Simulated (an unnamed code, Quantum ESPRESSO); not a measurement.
# Mo(110), 4 layers, one monolayer of Na on longbridge sites against a metal electrode, part 3 of 7

Wanted: the capacitance of Mo(110), 4 layers, one monolayer of Na on longbridge sites by the effective screening medium.

Quantum ESPRESSO 7.5; plane-wave DFT, PBE, GBRV ultrasoft pseudopotentials; geometry by the unnamed code with PAW datasets.

So far. Step 3 (Self-consistent run: charge -0.021 e): Inside the slab this potential holds the local part of the pseudopotentials, which can be repulsive at the nuclei; only its value in the vacuum has a meaning of its own. Step 3 (Self-consistent run: charge -0.021 e): Gauss's law asks for a slope of 180.95 q/A = -0.542 eV/Å in the gap; the run gives -0.540.

**4. SCF with pw.x: charge -0.0105 e**

The charge is stepped; where the run before has converged, its density is the start.

Input file q1.in:

```
&control
  prefix = 'q1'
  outdir = './out'
  pseudo_dir = './pseudo'
  calculation = 'scf'
  tprnfor = .true.
/
&system
  ibrav = 0
  nat = 5
  ntyp = 2
  ecutwfc = 40
  ecutrho = 200
  occupations = 'smearing'
  smearing = 'mv'
  degauss = 0.02
  assume_isolated = 'esm'
  esm_bc = 'bc3'
  tot_charge = -0.0105
/
&electrons
  conv_thr = 1e-08
  mixing_beta = 0.4
  electron_maxstep = 120
  mixing_mode = 'local-TF'
  startingpot = 'file'
/
ATOMIC_SPECIES
  Mo  95.9500  mo_pbe_v1.uspp.F.UPF
  Na  22.9898  na_pbe_v1.5.uspp.F.UPF
CELL_PARAMETERS angstrom
  2.22738636070000 -1.57500000000000 0.00000000000000
  2.22738636070000 1.57500000000000 0.00000000000000
  0.00000000000000 0.00000000000000 24.68215908220000
ATOMIC_POSITIONS crystal
  Mo  0.000000000000 0.000000000000 -0.166914305139
  Mo  0.500000000000 0.500000000000 -0.076671536939
  Mo  -0.000000000000 0.000000000000 0.014269333987
  Mo  0.500000000000 0.500000000000 0.102795308728
  Na  0.000000000000 -0.000000000000 0.216115835522
K_POINTS automatic
  10 10 1 0 0 0
```

Command:

```console
> cp -r out/q0.save out/q1.save
> OMP_NUM_THREADS=1 mpirun -n 4 pw.x -nk 4 -in q1.in > q1.out
```

The program printed:

```text
[banner, memory and clock lines left out]
Program PWSCF v.7.5 starts
[...]
Message from routine setup:
[...]
number of electrons       =        65.01
     number of Kohn-Sham states=           39
     kinetic-energy cutoff     =      40.0000  Ry
     charge density cutoff     =     200.0000  Ry
[...]
number of k points=    31  Marzari-Vanderbilt smearing, width (Ry)=  0.0200
[...]
Dense  grid:    55867 G-vectors     FFT dimensions: (  24,  24, 216)
[...]
The initial density is read from file :
[...]
negative rho (up, down):  2.291E-03 0.000E+00
     Starting wfcs are   57 randomized atomic wfcs
[...]
negative rho (up, down):  2.614E-03 0.000E+00
[...]
estimated scf accuracy    <       2.97931013 Ry
[...]
negative rho (up, down):  2.365E-03 0.000E+00
[...]
estimated scf accuracy    <       0.26222924 Ry
[...]
negative rho (up, down):  1.386E-03 0.000E+00
[...]
estimated scf accuracy    <       0.11915321 Ry
[...]
negative rho (up, down):  1.279E-03 0.000E+00
[...]
estimated scf accuracy    <       0.08553117 Ry
[...]
negative rho (up, down):  8.220E-04 0.000E+00
[...]
estimated scf accuracy    <       0.03281533 Ry
[...]
negative rho (up, down):  8.944E-04 0.000E+00
[...]
estimated scf accuracy    <       0.01769127 Ry
[...]
negative rho (up, down):  9.998E-04 0.000E+00
[...]
estimated scf accuracy    <       0.00318846 Ry
[...]
negative rho (up, down):  1.023E-03 0.000E+00
[...]
estimated scf accuracy    <       0.00089804 Ry
[...]
negative rho (up, down):  1.164E-03 0.000E+00
[...]
estimated scf accuracy    <       0.00077221 Ry
[...]
negative rho (up, down):  1.110E-03 0.000E+00
[...]
estimated scf accuracy    <       0.00387861 Ry
[...]
negative rho (up, down):  1.461E-03 0.000E+00
[...]
estimated scf accuracy    <       0.00069601 Ry
[...]
negative rho (up, down):  1.696E-03 0.000E+00
[...]
estimated scf accuracy    <       0.00417444 Ry
[...]
negative rho (up, down):  1.788E-03 0.000E+00
[...]
estimated scf accuracy    <       0.00315033 Ry
[...]
negative rho (up, down):  1.947E-03 0.000E+00
[...]
estimated scf accuracy    <       0.00184805 Ry
[...]
negative rho (up, down):  2.072E-03 0.000E+00
[...]
estimated scf accuracy    <       0.00312629 Ry
[...]
negative rho (up, down):  2.228E-03 0.000E+00
[...]
estimated scf accuracy    <       0.00016443 Ry
[...]
negative rho (up, down):  2.331E-03 0.000E+00
[...]
estimated scf accuracy    <       0.00001253 Ry
[...]
negative rho (up, down):  2.331E-03 0.000E+00
[...]
estimated scf accuracy    <       0.00004619 Ry
[...]
negative rho (up, down):  2.267E-03 0.000E+00
[...]
estimated scf accuracy    <       0.00005367 Ry
[...]
negative rho (up, down):  2.269E-03 0.000E+00
[...]
estimated scf accuracy    <       0.00002955 Ry
[...]
negative rho (up, down):  2.262E-03 0.000E+00
[...]
estimated scf accuracy    <       0.00003533 Ry
[...]
negative rho (up, down):  2.223E-03 0.000E+00
[...]
estimated scf accuracy    <       0.00003064 Ry
[...]
negative rho (up, down):  2.254E-03 0.000E+00
[...]
estimated scf accuracy    <       0.00001556 Ry
[...]
negative rho (up, down):  2.270E-03 0.000E+00
[...]
estimated scf accuracy    <       0.00001189 Ry
[...]
negative rho (up, down):  2.282E-03 0.000E+00
[...]
estimated scf accuracy    <       0.00001142 Ry
[...]
negative rho (up, down):  2.297E-03 0.000E+00
[...]
estimated scf accuracy    <       0.00001334 Ry
[...]
negative rho (up, down):  2.403E-03 0.000E+00
[...]
estimated scf accuracy    <       0.00000245 Ry
[...]
negative rho (up, down):  2.404E-03 0.000E+00
[...]
estimated scf accuracy    <       0.00000190 Ry
[...]
negative rho (up, down):  2.422E-03 0.000E+00
[...]
estimated scf accuracy    <       0.00000018 Ry
[...]
negative rho (up, down):  2.450E-03 0.000E+00
[...]
estimated scf accuracy    <       0.00000014 Ry
[...]
negative rho (up, down):  2.477E-03 0.000E+00
[...]
estimated scf accuracy    <       0.00000015 Ry
[...]
negative rho (up, down):  2.478E-03 0.000E+00
[...]
estimated scf accuracy    <       0.00000004 Ry
[...]
negative rho (up, down):  2.478E-03 0.000E+00
[...]
the Fermi energy is    -2.3508 ev
!    total energy              =    -652.51477386 Ry
     estimated scf accuracy    <          5.8E-09 Ry
     smearing contrib. (-TS)   =      -0.00128514 Ry
     internal energy E=F+TS    =    -652.51348872 Ry
[...]
one-electron contribution =  -83944.98840951 Ry
     hartree contribution      =   41957.92842351 Ry
     xc contribution           =     -91.62932926 Ry
     ewald contribution        =   41426.17582654 Ry
     convergence has been achieved in  33 iterations
     negative rho (up, down):  2.478E-03 0.000E+00
[...]
Total force =     0.026512     Total SCF correction =     0.000510
[...]
```

Read from the output:

| Quantity | Value |
| --- | --- |
| Fermi energy | -2.351 eV |
| vacuum line at the lower end of the cell, over the Fermi level | 4.714 eV |
| slope of the potential above | -0.2704 eV/Å |
| vacuum line at the upper end of the cell, over the Fermi level | 2.351 eV |

The electrode's potential over the Fermi level goes from 1.226 to 2.351 eV, the far face's from 4.723 to 4.714 eV.

**5. Ground state**

q2.in, as its differences from the input of step 4:

```diff
@@ -1,3 +1,3 @@
 &control
-  prefix = 'q1'
+  prefix = 'q2'
   outdir = './out'
@@ -18,3 +18,3 @@
   esm_bc = 'bc3'
-  tot_charge = -0.0105
+  tot_charge = 0.0
 /
```

Command:

```console
> cp -r out/q1.save out/q2.save
> OMP_NUM_THREADS=1 mpirun -n 4 pw.x -nk 4 -in q2.in > q2.out
```

The program printed:

```text
[banner, memory and clock lines left out]
Program PWSCF v.7.5 starts
[...]
Message from routine setup:
[...]
number of electrons       =        65.00
     number of Kohn-Sham states=           40
     kinetic-energy cutoff     =      40.0000  Ry
     charge density cutoff     =     200.0000  Ry
[...]
number of k points=    31  Marzari-Vanderbilt smearing, width (Ry)=  0.0200
[...]
Dense  grid:    55867 G-vectors     FFT dimensions: (  24,  24, 216)
[...]
The initial density is read from file :
[...]
negative rho (up, down):  2.477E-03 0.000E+00
     Starting wfcs are   57 randomized atomic wfcs
[...]
negative rho (up, down):  2.739E-03 0.000E+00
[...]
estimated scf accuracy    <       2.97006291 Ry
[...]
negative rho (up, down):  2.492E-03 0.000E+00
[...]
estimated scf accuracy    <       0.23140745 Ry
[...]
negative rho (up, down):  1.712E-03 0.000E+00
[...]
estimated scf accuracy    <       0.08338106 Ry
[...]
negative rho (up, down):  1.499E-03 0.000E+00
[...]
estimated scf accuracy    <       0.04893671 Ry
[...]
negative rho (up, down):  1.318E-03 0.000E+00
[...]
estimated scf accuracy    <       0.03360871 Ry
[...]
negative rho (up, down):  1.099E-03 0.000E+00
[...]
estimated scf accuracy    <       0.00288430 Ry
[...]
negative rho (up, down):  1.093E-03 0.000E+00
[...]
estimated scf accuracy    <       0.00175732 Ry
[...]
negative rho (up, down):  1.153E-03 0.000E+00
[...]
estimated scf accuracy    <       0.00217243 Ry
[...]
negative rho (up, down):  1.453E-03 0.000E+00
[...]
estimated scf accuracy    <       0.00037694 Ry
[...]
negative rho (up, down):  1.431E-03 0.000E+00
[...]
estimated scf accuracy    <       0.00535416 Ry
[...]
negative rho (up, down):  1.596E-03 0.000E+00
[...]
estimated scf accuracy    <       0.00366629 Ry
[...]
negative rho (up, down):  1.655E-03 0.000E+00
[...]
estimated scf accuracy    <       0.00329850 Ry
[...]
negative rho (up, down):  1.705E-03 0.000E+00
[...]
estimated scf accuracy    <       0.00197161 Ry
[...]
negative rho (up, down):  2.209E-03 0.000E+00
[...]
estimated scf accuracy    <       0.00033035 Ry
[...]
negative rho (up, down):  2.347E-03 0.000E+00
[...]
estimated scf accuracy    <       0.00031404 Ry
[...]
negative rho (up, down):  2.402E-03 0.000E+00
[...]
estimated scf accuracy    <       0.00001868 Ry
[...]
negative rho (up, down):  2.367E-03 0.000E+00
[...]
estimated scf accuracy    <       0.00001050 Ry
[...]
negative rho (up, down):  2.397E-03 0.000E+00
[...]
estimated scf accuracy    <       0.00000972 Ry
[...]
negative rho (up, down):  2.465E-03 0.000E+00
[...]
estimated scf accuracy    <       0.00001395 Ry
[...]
negative rho (up, down):  2.476E-03 0.000E+00
[...]
estimated scf accuracy    <       0.00001084 Ry
[...]
negative rho (up, down):  2.414E-03 0.000E+00
[...]
estimated scf accuracy    <       0.00000957 Ry
[...]
negative rho (up, down):  2.578E-03 0.000E+00
[...]
estimated scf accuracy    <       0.00000860 Ry
[...]
negative rho (up, down):  2.597E-03 0.000E+00
[...]
estimated scf accuracy    <       0.00002380 Ry
[...]
negative rho (up, down):  2.591E-03 0.000E+00
[...]
estimated scf accuracy    <       0.00002306 Ry
[...]
negative rho (up, down):  2.374E-03 0.000E+00
[...]
estimated scf accuracy    <       0.00002158 Ry
[...]
negative rho (up, down):  2.444E-03 0.000E+00
[...]
estimated scf accuracy    <       0.00000178 Ry
[...]
negative rho (up, down):  2.416E-03 0.000E+00
[...]
estimated scf accuracy    <       0.00000114 Ry
[...]
negative rho (up, down):  2.517E-03 0.000E+00
[...]
estimated scf accuracy    <       0.00000196 Ry
[...]
negative rho (up, down):  2.588E-03 0.000E+00
[...]
estimated scf accuracy    <       0.00000053 Ry
[...]
negative rho (up, down):  2.591E-03 0.000E+00
[...]
estimated scf accuracy    <       0.00000003 Ry
[...]
negative rho (up, down):  2.592E-03 0.000E+00
[...]
estimated scf accuracy    <       0.00000006 Ry
[...]
negative rho (up, down):  2.596E-03 0.000E+00
[...]
estimated scf accuracy    <       0.00000004 Ry
[...]
negative rho (up, down):  2.598E-03 0.000E+00
[...]
estimated scf accuracy    <       0.00000002 Ry
[...]
negative rho (up, down):  2.610E-03 0.000E+00
[...]
the Fermi energy is    -3.5452 ev
!    total energy              =    -652.51206217 Ry
     estimated scf accuracy    <          8.2E-09 Ry
     smearing contrib. (-TS)   =      -0.00132627 Ry
     internal energy E=F+TS    =    -652.51073589 Ry
[...]
one-electron contribution =  -83939.27880096 Ry
     hartree contribution      =   41952.21901149 Ry
     xc contribution           =     -91.62677296 Ry
     ewald contribution        =   41426.17582654 Ry
     convergence has been achieved in  34 iterations
     negative rho (up, down):  2.610E-03 0.000E+00
[...]
Total force =     0.026543     Total SCF correction =     0.000527
[...]
```

This step gave:

| Item | Value |
| --- | --- |
| Fermi energy | -3.545 eV |
| vacuum line at the lower end of the cell, over the Fermi level | 4.717 eV |
| slope of the potential above | -3.44e-6 eV/Å |
| vacuum line at the upper end of the cell, over the Fermi level | 3.545 eV |

The run needed 34 iterations to bring the estimated error under 1e-08 Ry.

The electrode's potential over the Fermi level goes from 2.351 to 3.545 eV, the far face's from 4.714 to 4.717 eV.

**6. Ground state: charge 0.0105 e**

q3.in, as its differences from the input of step 5:

```diff
@@ -1,3 +1,3 @@
 &control
-  prefix = 'q2'
+  prefix = 'q3'
   outdir = './out'
@@ -18,3 +18,3 @@
   esm_bc = 'bc3'
-  tot_charge = 0.0
+  tot_charge = 0.0105
 /
```

Command:

```console
> cp -r out/q2.save out/q3.save
> OMP_NUM_THREADS=1 mpirun -n 4 pw.x -nk 4 -in q3.in > q3.out
```

The program printed:

```text
[banner, memory and clock lines left out]
Program PWSCF v.7.5 starts
[...]
Message from routine setup:
[...]
number of electrons       =        64.99
     number of Kohn-Sham states=           39
     kinetic-energy cutoff     =      40.0000  Ry
     charge density cutoff     =     200.0000  Ry
[...]
number of k points=    31  Marzari-Vanderbilt smearing, width (Ry)=  0.0200
[...]
Dense  grid:    55867 G-vectors     FFT dimensions: (  24,  24, 216)
[...]
The initial density is read from file :
[...]
negative rho (up, down):  2.610E-03 0.000E+00
     Starting wfcs are   57 randomized atomic wfcs
[...]
negative rho (up, down):  2.805E-03 0.000E+00
[...]
estimated scf accuracy    <       2.91562836 Ry
[...]
negative rho (up, down):  2.538E-03 0.000E+00
[...]
estimated scf accuracy    <       0.26689054 Ry
[...]
negative rho (up, down):  1.542E-03 0.000E+00
[...]
estimated scf accuracy    <       0.11570010 Ry
[...]
negative rho (up, down):  1.504E-03 0.000E+00
[...]
estimated scf accuracy    <       0.11397777 Ry
[...]
negative rho (up, down):  1.125E-03 0.000E+00
[...]
estimated scf accuracy    <       0.02951091 Ry
[...]
negative rho (up, down):  1.055E-03 0.000E+00
[...]
estimated scf accuracy    <       0.01102255 Ry
[...]
negative rho (up, down):  1.258E-03 0.000E+00
[...]
estimated scf accuracy    <       0.00978955 Ry
[...]
negative rho (up, down):  1.299E-03 0.000E+00
[...]
estimated scf accuracy    <       0.00036965 Ry
[...]
negative rho (up, down):  1.444E-03 0.000E+00
[...]
estimated scf accuracy    <       0.00037225 Ry
[...]
negative rho (up, down):  1.480E-03 0.000E+00
[...]
estimated scf accuracy    <       0.00159228 Ry
[...]
negative rho (up, down):  1.772E-03 0.000E+00
[...]
estimated scf accuracy    <       0.00109767 Ry
[...]
negative rho (up, down):  1.903E-03 0.000E+00
[...]
estimated scf accuracy    <       0.00062923 Ry
[...]
negative rho (up, down):  2.224E-03 0.000E+00
[...]
estimated scf accuracy    <       0.00174376 Ry
[...]
negative rho (up, down):  2.322E-03 0.000E+00
[...]
estimated scf accuracy    <       0.00008526 Ry
[...]
negative rho (up, down):  2.378E-03 0.000E+00
[...]
estimated scf accuracy    <       0.00005197 Ry
[...]
negative rho (up, down):  2.533E-03 0.000E+00
[...]
estimated scf accuracy    <       0.00013946 Ry
[...]
negative rho (up, down):  2.626E-03 0.000E+00
[...]
estimated scf accuracy    <       0.00002384 Ry
[...]
negative rho (up, down):  2.645E-03 0.000E+00
[...]
estimated scf accuracy    <       0.00000359 Ry
[...]
negative rho (up, down):  2.614E-03 0.000E+00
[...]
estimated scf accuracy    <       0.00000556 Ry
[...]
negative rho (up, down):  2.572E-03 0.000E+00
[...]
estimated scf accuracy    <       0.00000346 Ry
[...]
negative rho (up, down):  2.621E-03 0.000E+00
[...]
estimated scf accuracy    <       0.00000041 Ry
[...]
negative rho (up, down):  2.631E-03 0.000E+00
[...]
estimated scf accuracy    <       0.00000075 Ry
[...]
negative rho (up, down):  2.640E-03 0.000E+00
[...]
estimated scf accuracy    <       0.00000024 Ry
[...]
negative rho (up, down):  2.663E-03 0.000E+00
[...]
estimated scf accuracy    <       0.00000018 Ry
[...]
negative rho (up, down):  2.685E-03 0.000E+00
[...]
estimated scf accuracy    <       0.00000003 Ry
[...]
negative rho (up, down):  2.679E-03 0.000E+00
[...]
estimated scf accuracy    <       0.00000005 Ry
[...]
negative rho (up, down):  2.689E-03 0.000E+00
[...]
estimated scf accuracy    <       0.00000004 Ry
[...]
negative rho (up, down):  2.706E-03 0.000E+00
[...]
estimated scf accuracy    <       0.00000007 Ry
[...]
negative rho (up, down):  2.706E-03 0.000E+00
[...]
estimated scf accuracy    <       0.00000010 Ry
[...]
negative rho (up, down):  2.709E-03 0.000E+00
[...]
the Fermi energy is    -4.7854 ev
!    total energy              =    -652.50867921 Ry
     estimated scf accuracy    <          9.8E-09 Ry
     smearing contrib. (-TS)   =      -0.00136834 Ry
     internal energy E=F+TS    =    -652.50731087 Ry
[...]
one-electron contribution =  -83933.33801759 Ry
     hartree contribution      =   41946.27888756 Ry
     xc contribution           =     -91.62400739 Ry
     ewald contribution        =   41426.17582654 Ry
     convergence has been achieved in  30 iterations
     negative rho (up, down):  2.709E-03 0.000E+00
[...]
Total force =     0.026431     Total SCF correction =     0.000827
[...]
```

Read from the output:

| Item | Value |
| --- | --- |
| Fermi energy | -4.785 eV |
| slope of the potential above | 0.2707 eV/Å |
| vacuum line at the upper end of the cell, over the Fermi level | 4.785 eV |

The electrode's potential over the Fermi level goes from 3.545 to 4.785 eV, the far face's from 4.717 to 4.717 eV.

[end of part 3 of 7]

[Logs are printed without paths, hosts, clocks, repeated set-up lines and the standing remarks that a program may print on its own settings, such as how far it seeks lower states.]

[Hosts, paths, dates, database ids (printed as entryN), source tags and the programs' standing remarks are cut or masked in the printed files.]

[Maps of the electrostatic potential energy from the unnamed code leave out the sawtooth potential of an applied field or a dipole correction, so their vacuum need not be flat; planar profiles and work functions include it.]
